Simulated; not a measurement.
**Phonons of SrInSn in the AlB2 type**

Question: is the lattice of SrInSn in the AlB2 type stable, and if so, what are its coupling constant and resistivity?

Method: DFT PBE, scalar-relativistic, plane waves, PAW; PAW set soft_1.

The structure was built from a prototype and need not be the compound's stable phase.

## Step 1: Set-up

Symmetry: P-6m2, No. 187, hexagonal system. Conventional cell: a = 4.935 Å, b = 4.935 Å, c = 5.182 Å, α = 90.00°, β = 90.00°, γ = 120.00°. Nearest to Sr lie 6 In at 3.85 Å and 6 Sn at 3.85 Å. Nearest to Sn lie 3 In at 2.85 Å and 6 Sr at 3.85 Å. Nearest to In lie 3 Sn at 2.85 Å and 6 Sr at 3.85 Å. Farther neighbours are not listed.

## Step 2: Relaxing cell and atoms

The structure is brought to rest under this functional.

Contents of input.yaml:

```yaml
crystal:
  lattice:
    - [4.93498, 0.0, 0.0]
    - [-2.46749, 4.27382, 0.0]
    - [0.0, 0.0, 5.18173]
  atoms:
    - { symbol: Sr, position: [0.0, 0.0, 0.0] }
    - { symbol: Sn, position: [0.33333333, 0.66666667, 0.5] }
    - { symbol: In, position: [0.66666667, 0.33333333, 0.5] }
kpoints:
  mp_grid: { grid: [9, 9, 6] }
hamiltonian:
  xc: pbe
  pseudopotentials: { kind: paw, paw: { folder: soft_1 } }
scf:
  occupations: { method: gaussian, width: 0.1 }
output:
  forces: true
  stress: true
  eigenvalues: true
relax:
  adjacent_minimum: "off"
  f_tol: 0.005
  max_steps: 80
  cell: { stress_tol: 0.05 }
```

The run is started by

```sh
dft run input.yaml --threads 4 --pin off --max-ram 12288MiB --backend cpu --events-out ev --progress --plain --runs-dir out
```

Numbers of over 12 decimals in the logs are rounded to 6 here.

The log of the run:

```text
Engine: dft, x86_64-unknown-linux-gnu
Pseudopotentials: kind: paw
Pseudopotential: Sr, paw, valence charge 10, recommended cutoff 420 eV (normal), soft_1/Sr.paw
Pseudopotential: Sn, paw, valence charge 14, recommended cutoff 420 eV (normal), soft_1/Sn.paw
Pseudopotential: In, paw, valence charge 13, recommended cutoff 420 eV (normal), soft_1/In.paw
Functional definition: PBE
  parameter kappa = 0.804
  parameter beta = 0.066725
  exchange = pbe_x(kappa = kappa, mu = beta*pi^2/3)
  correlation = pbe_c(beta = beta)
Crystal: 3 atoms, lattice volume = 109.289 Å³
Basis set: ecut = 420 eV, 2135 PW (Γ), exchange–correlation on 72×72×72 points (8 copies of the dense FFT grid, shifted against one another)
Bands: 23, of which v1, the nominal top of the filled ones, is band 19 counted from 1 (18 counted from 0)
Symmetry: 12 space group operations
Space group: P-6m2 (ITA 187), of the structure as read, at distance tolerance 4.8e-5 Å
k-points: 48 of 486 (time reversal used)
Non-local potential: Sr, projectors of the file, l = 0: 3, l = 1: 2, l = 2: 2
Non-local potential: Sn, projectors of the file, l = 0: 2, l = 1: 2, l = 2: 2, l = 3: 1
Non-local potential: In, projectors of the file, l = 0: 2, l = 1: 2, l = 2: 2, l = 3: 1
PAW form: soft (Blöchl's): semilocal exchange-correlation on the pseudo side does not see the compensation charge
PAW one-centre angular grid: Sr, 110 points (default); XC on 64 Gauss nodes
PAW one-centre angular grid: Sn, 590 points (default); XC on 64 Gauss nodes
PAW one-centre angular grid: In, 590 points (default); XC on 64 Gauss nodes
Initial density: superposition of atomic densities (chi_scale 0.1, normalization cell, long waves kept (reshape's long-wave potential 0.00 eV rms))
Initial wavefunctions: pseudopotential atomic-orbital guess
Functional: x = pbe(κ = 0.804, μ = 0.219515), c = pbe(β = 0.066725)
SCF iter   1: F=—  HF=-15168.187609 eV  |F-HF|=—  |Δ(HF+E_count)|=         —  Δρ=2.74e-2  dr2=1.73e0  ethr=3.10e-3  ⟨swp⟩=8.5  Hψ=6850  notcnv=0
preconditioner: auto → Kerker (q_TF=auto, 2.278 Å⁻¹)  [metal: Δε(μ)=0.079 eV  Ē_g=15.543 eV  σ=0.100 eV  W_gap=0.42  n_scr=20 (ndim 8)  ℏωp=21.0 eV  f_vac=0.000  D(μ)=1.23/eV (n_scr^D=2)]
SCF iter   2: F=—  HF=-15167.749096 eV  |F-HF|=—  |Δ(HF+E_count)|=   4.39e-1  Δρ=1.56e-2  dr2=5.85e-1  ethr=3.10e-3  ⟨swp⟩=3.9  Hψ=2601  notcnv=0  defer=6
SCF iter   3: F=—  HF=-15167.588469 eV  |F-HF|=—  |Δ(HF+E_count)|=   1.61e-1  Δρ=3.84e-3  dr2=3.71e-2  ethr=1.58e-3  ⟨swp⟩=4.2  Hψ=2202  notcnv=0  defer=6
SCF iter   4: F=—  HF=-15167.580446 eV  |F-HF|=—  |Δ(HF+E_count)|=   8.02e-3  Δρ=1.20e-3  dr2=2.29e-3  ethr=1.00e-4  ⟨swp⟩=3.1  Hψ=2338  notcnv=0  defer=6
SCF iter   5: F=—  HF=-15167.580482 eV  |F-HF|=—  |Δ(HF+E_count)|=   3.57e-5  Δρ=3.07e-4  dr2=2.55e-4  ethr=6.18e-6  ⟨swp⟩=2.0  Hψ=1232  notcnv=0  defer=6
SCF iter   6: F=—  HF=-15167.580499 eV  |F-HF|=—  |Δ(HF+E_count)|=   1.73e-5  Δρ=8.79e-5  dr2=1.82e-5  ethr=6.89e-7  ⟨swp⟩=2.0  Hψ=1704  notcnv=0  defer=6
SCF iter   7: F=—  HF=-15167.580496 eV  |F-HF|=—  |Δ(HF+E_count)|=   3.11e-6  Δρ=3.10e-5  dr2=1.26e-6  ethr=4.93e-8  ⟨swp⟩=2.0  Hψ=1564  notcnv=0  defer=6
SCF iter   8: F=—  HF=-15167.580496 eV  |F-HF|=—  |Δ(HF+E_count)|=   1.64e-7  Δρ=1.18e-5  dr2=2.64e-7  ethr=3.40e-9  ⟨swp⟩=2.0  Hψ=1949  notcnv=0  defer=6
SCF iter   9: F=-15167.580496 eV  HF=-15167.580496 eV  |F-HF|=6.58e-9  |Δ(HF+E_count)|=   3.87e-8  Δρ=3.42e-6  dr2=2.90e-8  ethr=2.70e-10  ⟨swp⟩=9.2  Hψ=5848  notcnv=0
SCF 1 converged in 9 iterations: F = -15167.580496 eV  dr2 = 2.90e-8
  greatest PAW one-centre occupation: 0.990 electrons in one spin orbital (limit 2), on the Sn atom at site 1 (counted from 0), in its partial waves of l = 2
relax step   1: F+E_penalty+E_count = -15167.58049623 eV  Δ(F+E_penalty+E_count) = +0.000e0 eV  max|allowed force component| = 1.156e-16 eV/Å  Δτ_max = 0.0000 Å  P = -1.893 GPa  Ω = 109.289 Å³  (9 SCF iters, dr2 threshold 1.00e-7 eV, accepted)
Crystal: 3 atoms, lattice volume = 103.599 Å³
Basis set: ecut = 420 eV, 2039 PW (Γ), exchange–correlation on 72×72×72 points (8 copies of the dense FFT grid, shifted against one another)
Initial density: handed on by an earlier stage of this run
Initial wavefunctions: those handed on with the density
iter 1 solved again at ethr=4.16e-5 eV; its pass at ethr=3.10e-3 eV (dr2=1.54e-2 eV) is discarded
SCF iter   1: F=—  HF=-15167.660940 eV  |F-HF|=—  |Δ(HF+E_count)|=         —  Δρ=2.07e-3  dr2=1.59e-2  ethr=4.16e-5  ⟨swp⟩=1.8  Hψ=7439  notcnv=0
preconditioner: auto → Kerker (q_TF=auto, 2.298 Å⁻¹)  [metal: Δε(μ)=0.013 eV  Ē_g=16.631 eV  σ=0.100 eV  W_gap=0.07  n_scr=20 (ndim 8)  ℏωp=21.6 eV  f_vac=0.000  D(μ)=2.30/eV (n_scr^D=20)]
SCF iter   2: F=—  HF=-15167.657907 eV  |F-HF|=—  |Δ(HF+E_count)|=   3.03e-3  Δρ=1.36e-3  dr2=6.90e-3  ethr=4.16e-5  ⟨swp⟩=1.6  Hψ=1143  notcnv=0
SCF iter   3: F=—  HF=-15167.655574 eV  |F-HF|=—  |Δ(HF+E_count)|=   2.33e-3  Δρ=3.81e-4  dr2=4.59e-4  ethr=1.86e-5  ⟨swp⟩=2.0  Hψ=1290  notcnv=0
SCF iter   4: F=—  HF=-15167.655436 eV  |F-HF|=—  |Δ(HF+E_count)|=   1.38e-4  Δρ=1.51e-4  dr2=4.04e-5  ethr=1.24e-6  ⟨swp⟩=2.9  Hψ=1957  notcnv=0
SCF iter   5: F=—  HF=-15167.655449 eV  |F-HF|=—  |Δ(HF+E_count)|=   1.26e-5  Δρ=3.36e-5  dr2=2.10e-6  ethr=1.09e-7  ⟨swp⟩=2.0  Hψ=1315  notcnv=0
SCF iter   6: F=-15167.655449 eV  HF=-15167.655449 eV  |F-HF|=1.11e-7  |Δ(HF+E_count)|=   1.26e-7  Δρ=1.22e-5  dr2=2.49e-7  ethr=8.11e-10  ⟨swp⟩=9.6  Hψ=6319  notcnv=0
SCF 2 converged in 6 iterations: F = -15167.655449 eV  dr2 = 2.49e-7
relax step   2: F+E_penalty+E_count = -15167.65544878 eV  Δ(F+E_penalty+E_count) = -7.495e-2 eV  max|allowed force component| = 4.009e-17 eV/Å  Δτ_max = 0.0000 Å  P = -0.909 GPa  Ω = 103.599 Å³  energy of the carried Pulay correction = +3.772e-4 eV  (6 SCF iters, dr2 threshold 3.00e-7 eV, accepted)
Crystal: 3 atoms, lattice volume = 98.054 Å³
Basis set: ecut = 420 eV, 1929 PW (Γ), exchange–correlation on 72×72×72 points (8 copies of the dense FFT grid, shifted against one another)
iter 1 solved again at ethr=4.90e-5 eV; its pass at ethr=3.10e-3 eV (dr2=1.81e-2 eV) is discarded
SCF iter   1: F=—  HF=-15167.682727 eV  |F-HF|=—  |Δ(HF+E_count)|=         —  Δρ=2.38e-3  dr2=1.85e-2  ethr=4.90e-5  ⟨swp⟩=1.6  Hψ=7586  notcnv=0
preconditioner: auto → Kerker (q_TF=auto, 2.319 Å⁻¹)  [metal: Δε(μ)=0.041 eV  Ē_g=16.700 eV  σ=0.100 eV  W_gap=0.22  n_scr=20 (ndim 8)  ℏωp=22.2 eV  f_vac=0.000  D(μ)=2.11/eV (n_scr^D=8)]
SCF iter   2: F=—  HF=-15167.679178 eV  |F-HF|=—  |Δ(HF+E_count)|=   3.55e-3  Δρ=1.58e-3  dr2=8.33e-3  ethr=4.90e-5  ⟨swp⟩=1.4  Hψ=1125  notcnv=0
SCF iter   3: F=—  HF=-15167.676315 eV  |F-HF|=—  |Δ(HF+E_count)|=   2.86e-3  Δρ=4.02e-4  dr2=4.74e-4  ethr=2.25e-5  ⟨swp⟩=2.0  Hψ=1320  notcnv=0
SCF iter   4: F=—  HF=-15167.676189 eV  |F-HF|=—  |Δ(HF+E_count)|=   1.26e-4  Δρ=1.72e-4  dr2=4.95e-5  ethr=1.28e-6  ⟨swp⟩=2.9  Hψ=1961  notcnv=0
SCF iter   5: F=—  HF=-15167.676191 eV  |F-HF|=—  |Δ(HF+E_count)|=   2.64e-6  Δρ=3.60e-5  dr2=2.30e-6  ethr=1.34e-7  ⟨swp⟩=2.1  Hψ=1318  notcnv=0
SCF iter   6: F=—  HF=-15167.676191 eV  |F-HF|=—  |Δ(HF+E_count)|=   6.08e-8  Δρ=1.33e-5  dr2=3.11e-7  ethr=8.11e-10  ⟨swp⟩=9.4  Hψ=6460  notcnv=0
SCF iter   7: F=-15167.676191 eV  HF=-15167.676191 eV  |F-HF|=1.10e-8  |Δ(HF+E_count)|=   2.80e-8  Δρ=5.11e-6  dr2=4.78e-8  ethr=8.11e-10  ⟨swp⟩=5.0  Hψ=3969  notcnv=0
SCF 3 converged in 7 iterations: F = -15167.676191 eV  dr2 = 4.78e-8
relax step   3: F+E_penalty+E_count = -15167.67619137 eV  Δ(F+E_penalty+E_count) = -2.074e-2 eV  max|allowed force component| = 6.630e-17 eV/Å  Δτ_max = 0.0000 Å  P = +0.238 GPa  Ω = 98.054 Å³  energy of the carried Pulay correction = +7.793e-4 eV  (7 SCF iters, dr2 threshold 3.00e-7 eV, accepted)
[...]
relax step   4: F+E_penalty+E_count = -15167.67758822 eV  Δ(F+E_penalty+E_count) = -1.397e-3 eV  max|allowed force component| = 2.236e-16 eV/Å  Δτ_max = 0.0000 Å  P = -0.025 GPa  Ω = 99.228 Å³  energy of the carried Pulay correction = +6.910e-4 eV  (5 SCF iters, dr2 threshold 3.00e-7 eV, accepted)
Basis set: ecut = 420 eV, 1953 PW (Γ), exchange–correlation on 72×72×64 points (8 copies of the dense FFT grid, shifted against one another)
Initial wavefunctions: pseudopotential atomic-orbital guess (no wavefunctions were taken with the density)
iter 1 solved again at ethr=1.20e-6 eV; its pass at ethr=3.10e-3 eV (dr2=4.42e-4 eV) is discarded
SCF iter   1: F=—  HF=-15167.677056 eV  |F-HF|=—  |Δ(HF+E_count)|=         —  Δρ=6.56e-5  dr2=8.48e-7  ethr=1.20e-6  ⟨swp⟩=3.7  Hψ=9473  notcnv=0
eigensolver tolerance schedule: the retry pair's looser diagonalisation over-reported the residual by 520.87 of it (diagonalisation noise at 0.25 of the residual, at the tolerance the schedule requests for it); recorded, not acted on — ethr = c·dr2/N_el stays at c = 1.0e-1
preconditioner: auto → Kerker (q_TF=auto, 2.315 Å⁻¹)  [metal: Δε(μ)=0.004 eV  Ē_g=16.776 eV  σ=0.100 eV  W_gap=0.02  n_scr=20 (ndim 8)  ℏωp=22.1 eV  f_vac=0.000  D(μ)=2.19/eV (n_scr^D=20)]
SCF iter   2: F=—  HF=-15167.677054 eV  |F-HF|=—  |Δ(HF+E_count)|=   2.05e-6  Δρ=3.35e-5  dr2=3.02e-7  ethr=2.29e-9  ⟨swp⟩=3.7  Hψ=2746  notcnv=0
SCF iter   3: F=—  HF=-15167.677054 eV  |F-HF|=—  |Δ(HF+E_count)|=   3.19e-7  Δρ=9.00e-6  dr2=5.16e-8  ethr=8.15e-10  ⟨swp⟩=2.0  Hψ=1865  notcnv=0
SCF iter   4: F=—  HF=-15167.677054 eV  |F-HF|=—  |Δ(HF+E_count)|=   8.76e-9  Δρ=1.59e-6  dr2=6.32e-9  ethr=1.40e-10  ⟨swp⟩=2.9  Hψ=1958  notcnv=0
SCF iter   5: F=—  HF=-15167.677054 eV  |F-HF|=—  |Δ(HF+E_count)|=  7.64e-10  Δρ=9.16e-7  dr2=1.97e-9  ethr=1.71e-11  ⟨swp⟩=2.0  Hψ=1951  notcnv=0
SCF iter   6: F=—  HF=-15167.677054 eV  |F-HF|=—  |Δ(HF+E_count)|=  5.46e-12  Δρ=1.77e-7  dr2=8.70e-11  ethr=5.33e-12  ⟨swp⟩=2.0  Hψ=1340  notcnv=0
SCF iter   7: F=-15167.677054 eV  HF=-15167.677054 eV  |F-HF|=3.64e-12  |Δ(HF+E_count)|=  1.46e-11  Δρ=5.57e-8  dr2=4.47e-12  ethr=1.00e-12  ⟨swp⟩=7.6  Hψ=6022  notcnv=0
SCF 5 converged in 7 iterations: F = -15167.677054 eV  dr2 = 4.47e-12
relax step   5: F+E_penalty+E_count = -15167.67705416 eV  Δ(F+E_penalty+E_count) = +5.341e-4 eV  max|allowed force component| = 2.082e-16 eV/Å  Δτ_max = 0.0000 Å  P = -0.028 GPa  Ω = 99.228 Å³  stress off target by 4.39e-2 GPa  SCF on the basis re-selected at this cell (its energy is not comparable with the rows above)  (7 SCF iters)
basis re-selected at this cell: Δ(F+E_penalty+E_count) = +5.341e-4 eV, ΔP = -0.004 GPa vs the last step (what re-selecting the basis moved, of the pressure what is left beyond the Pulay correction that the steps carried, after the strain that the cell walked since its last selection, with what the two solves' SCF thresholds leave and, on support functions, any second-order correction that the steps lacked; it is no measure of the basis error at this ecutwfc). The dense FFT grid was sized anew with the basis: this SCF ran on 36×36×32 points, the steps before it on 36×36×36, so part of this shift can come from that change (see relax.cell in the input reference). [rest of the remark cut]
SCF converged after 7 iterations
Free energy (F): -15167.677054 eV
Harris-Foulkes:  -15167.677054 eV  (|F-HF|=3.64e-12)
Internal energy: -15167.666106 eV  (E = F + TS)
E sigma→0 (E₀):  -15167.671580 eV
Entropy (-TS):   -0.010948 eV (-3.649 meV/atom)
Fermi energy:    8.552584 eV
--- Per-component energies (eV) ---
  E_band       = -261.755961
  E_kinetic    = 618.068613
  E_local      = -3216.724835  (includes V_loc(G=0)·N_el)
  E_nonlocal   = 703.380392
  E_hartree    = 1300.533577
  E_xc         = -443.756212
  E_vxc        = -324.834724  (∫ρ·V_xc dr)
  E_paw        = -11268.499563  (= ΣΔE_a)
  E_vpaw       = -642.712922  (= ΣTr[D̂ρ^β])
  E_aug_tail   = 0.000438  (compensation charges beyond the density's cutoff)
  E_ewald      = -2860.668517
  E_smearing   = -0.010948  (= −TS)
  E_closure    = -0.000000  (closes the sum)
  Σ components = -15167.677054   (vs F -15167.677054, Δ=0.00e0)
--- Forces (eV/Å), atoms counted from 1 ---
  atom   1  Sr    -0.00000000     0.00000000     0.00000000
  atom   2  Sn    -0.00000000     0.00000000    -0.00000000
  atom   3  In     0.00000000    -0.00000000     0.00000000
  max |Σ_I F_I| component: 1.85e-17 eV/Å
--- Stress (GPa, compression-positive) ---
       -0.020616       0.000000      -0.000000
       -0.000000      -0.020616       0.000000
       -0.000000       0.000000      -0.043853
  P = ⅓ Tr σ = -0.0284 GPa (-0.284 kbar)
--- Band table (eV; the first three rows and the last of 48) ---
  k-point 0: bands = [... 15 lower, 7.1519, 7.2922, 7.2922, 7.5317, 9.1006, 10.7654, 10.7654, 11.2716]
  k-point 1: bands = [... 15 lower, 6.4395, 7.3031, 7.4119, 7.4119, 10.0268, 10.2334, 10.2334, 12.0296]
  k-point 2: bands = [... 15 lower, 5.2731, 7.5308, 7.6978, 7.6978, 9.6992, 9.6992, 11.1843, 11.2781]
  k-point 47: bands = [... 15 lower, 2.5328, 5.4388, 6.9555, 7.5118, 10.3239, 11.3808, 11.4530, 12.8931]
--- Relaxed structure (4 steps of the walk, 4 accepted, 1 SCFs on fresh bases) ---
  F+E_penalty+E_count = -15167.67705416 eV   max|allowed force component| = 2.082e-16 eV/Å   (the final SCF, on the basis selected at the relaxed cell)
  cell:  # Å, volume = 99.2281 Å³
    - [4.896887, 0.0, 0]
    - [-2.448444, 4.240829, -6.769017955294646e-18]
    - [0, -8.206997819967021e-18, 4.778196]
  atoms:
    - { symbol: Sr, position: [0, 0, 0] }
    - { symbol: Sn, position: [0.333333, 0.666667, 0.5] }
    - { symbol: In, position: [0.666667, 0.333333, 0.5] }
```

Wall time 15 s (4 threads of Intel Xeon Platinum 8375C at 2.90GHz (Ice Lake), shared host); peak memory 0.71 GiB.

The steps of the relaxation:

```csv
step,energy less that of the first step (eV),largest force component (eV/Å),pressure (GPa),volume (Å³)
1,0.0000,0.0000,-1.89,109.29
2,-0.0750,0.0000,-0.91,103.60
3,-0.0957,0.0000,0.24,98.05
4,-0.0971,0.0000,-0.02,99.23
5*,-0.0966,0.0000,-0.03,99.23
```

Relaxation steps marked * repeat the geometry before them on a plane-wave basis chosen anew for their cell, so energy and pressure can jump there.

Forces are held to the 12 operations that the run works with; a distortion that breaks them can't arise in this run.

```csv
"conventional cell, symmetrised",before,after,change
a (Å),4.935,4.897,-0.8 %
b (Å),4.935,4.897,-0.8 %
c (Å),5.182,4.778,-7.8 %
volume (Å³/atom),36.43,33.08,-9.2 %
```

Final coordinates:

```xyz
3
Lattice="4.8969 0.0000 0.0000 -2.4484 4.2408 0.0000 0.0000 0.0000 4.7782" Properties=species:S:1:pos:R:3 pbc="T T T"
Sr    0.0000    0.0000    0.0000
Sn    0.0000    2.8272    2.3891
In    2.4484    1.4136    2.3891
```

Numbers from this step:

```yaml
pressure: -0.02836 GPa
volume_per_atom: 33.08 Å³/atom
metallic_on_mesh: yes
gap_on_the_k_mesh: 0 eV
```

The largest force is now zero by symmetry and the largest stress component 0.044 GPa.

## Step 3: Relaxing cell and atoms

The cell moved far, so the relaxation is started again from the new cell to confirm it.

input.yaml, the sections that differ from step 2:

```yaml
crystal:
  lattice:
    - [4.896887329, 0.0, 0.0]
    - [-2.4484436645, 4.2408288264, 0.0]
    - [0.0, 0.0, 4.7781960991]
  atoms:
    - { symbol: Sr, position: [0.0, 0.0, 0.0] }
    - { symbol: Sn, position: [0.3333333333, 0.6666666667, 0.5] }
    - { symbol: In, position: [0.6666666667, 0.3333333333, 0.5] }
# kpoints, hamiltonian, scf, output, relax: as in step 2
```

The log of the run:

```text
[the first part of the log is left out]
  E_vxc        = -324.834727  (∫ρ·V_xc dr)
  E_paw        = -11268.499554  (= ΣΔE_a)
  E_vpaw       = -642.712911  (= ΣTr[D̂ρ^β])
  E_aug_tail   = 0.000438  (compensation charges beyond the density's cutoff)
  E_ewald      = -2860.668517
  E_smearing   = -0.010948  (= −TS)
  E_closure    = -0.000000  (closes the sum)
  Σ components = -15167.677054   (vs F -15167.677054, Δ=0.00e0)
[...]
--- Stress (GPa, compression-positive) ---
       -0.020616      -0.000000      -0.000000
       -0.000000      -0.020616       0.000000
       -0.000000       0.000000      -0.043852
  P = ⅓ Tr σ = -0.0284 GPa (-0.284 kbar)
--- Band table (eV; the first three rows and the last of 48) ---
[...]
--- Relaxed structure (1 steps of the walk, 1 accepted, 1 SCFs on fresh bases) ---
[...]
cell:  # Å, volume = 99.2281 Å³
    - [4.896887, 0.0, 0.0]
    - [-2.448444, 4.240829, 0.0]
    - [0.0, 0.0, 4.7781960991]
  atoms:
    - { symbol: Sr, position: [0.0, 0.0, 0.0] }
    - { symbol: Sn, position: [0.333333, 0.666667, 0.500000] }
    - { symbol: In, position: [0.666667, 0.333333, 0.500000] }
```

Run time: 5.2 s. Hardware: 4 threads; peak memory 0.7 GiB.

Little changed from the start: no atom moved by 0.005 Å and no cell edge by 0.1 %.

The largest force is now zero by symmetry and the largest stress component 0.044 GPa.

## Step 4: Relaxing tightly for phonons

No force is left; the cell is relaxed once more with another smearing and tight thresholds.

input.yaml, the sections that differ from step 3:

```yaml
kpoints:
  mp_grid: { grid: [6, 6, 6] }
scf:
  occupations: { method: methfessel_paxton, width: 0.2 }
relax:
  adjacent_minimum: "off"
  f_tol: 0.001
  max_steps: 60
  cell: { stress_tol: 0.01 }
# crystal, hamiltonian, output: as in step 3
```

The log of the run:

```text
[the first part of the log is left out]
  E_vxc        = -324.872732  (∫ρ·V_xc dr)
  E_paw        = -11268.475739  (= ΣΔE_a)
  E_vpaw       = -642.671494  (= ΣTr[D̂ρ^β])
  E_aug_tail   = 0.000438  (compensation charges beyond the density's cutoff)
  E_ewald      = -2862.597571
  E_smearing   = 0.004133  (= −TS)
  E_closure    = 0.000000  (closes the sum)
  Σ components = -15167.717260   (vs F -15167.717260, Δ=0.00e0)
[...]
--- Stress (GPa, compression-positive) ---
        0.000034       0.000000       0.000000
        0.000000       0.000034       0.000000
        0.000000       0.000000      -0.000055
  P = ⅓ Tr σ = 0.0000 GPa (0.000 kbar)
--- Band table (eV; the first three rows and the last of 28) ---
[...]
--- Relaxed structure (3 steps of the walk, 3 accepted, 1 SCFs on fresh bases) ---
[...]
cell:  # Å, volume = 99.0754 Å³
    - [4.896165, 0, 1.2611664831759985e-19]
    - [-2.448082, 4.240203, 0]
    - [1.2305982076672649e-19, 0, 4.772251]
  atoms:
    - { symbol: Sr, position: [0, 0, 0] }
    - { symbol: Sn, position: [0.333333, 0.666667, 0.500000] }
    - { symbol: In, position: [0.666667, 0.333333, 0.500000] }
```

Elapsed: 5.9 s, on 4 threads; peak memory 0.66 GiB.

The steps of the relaxation:

```csv
step,energy less that of the first step (eV),largest force component (eV/Å),pressure (GPa),volume (Å³)
1,0.0000,0.0000,-0.04,99.23
2,0.0000,0.0000,-0.01,99.12
3,0.0000,0.0000,0.00,99.08
4,0.0000,0.0000,0.00,99.08
```

The log counts 1 steps on a newly chosen plane-wave basis, not all of them marked here; energy and pressure can jump at such steps.

```csv
"conventional cell, symmetrised",before,after,change
a (Å),4.897,4.896,-0.0 %
b (Å),4.897,4.896,-0.0 %
c (Å),4.778,4.772,-0.1 %
volume (Å³/atom),33.08,33.03,-0.2 %
```

The relaxed structure:

```xyz
3
Lattice="4.8962 0.0000 0.0000 -2.4481 4.2402 0.0000 0.0000 0.0000 4.7723" Properties=species:S:1:pos:R:3 pbc="T T T"
Sr    0.0000    0.0000    0.0000
Sn    0.0000    2.8268    2.3861
In    2.4481    1.4134    2.3861
```

Numbers from this step:

* pressure: 4.75e-6 GPa
* volume per atom: 33.03 Å³/atom

The largest force is now zero by symmetry and the largest stress component 5.5e-5 GPa, small enough for phonons.

(Continued in part 2 of 3.)

[Logs are printed without paths, hosts, clocks, repeated set-up lines and the standing remarks that a program may print on its own settings, such as how far it seeks lower states.]

[Hosts, paths, dates, database ids (printed as entryN), source tags and the programs' standing remarks are cut or masked in the printed files.]
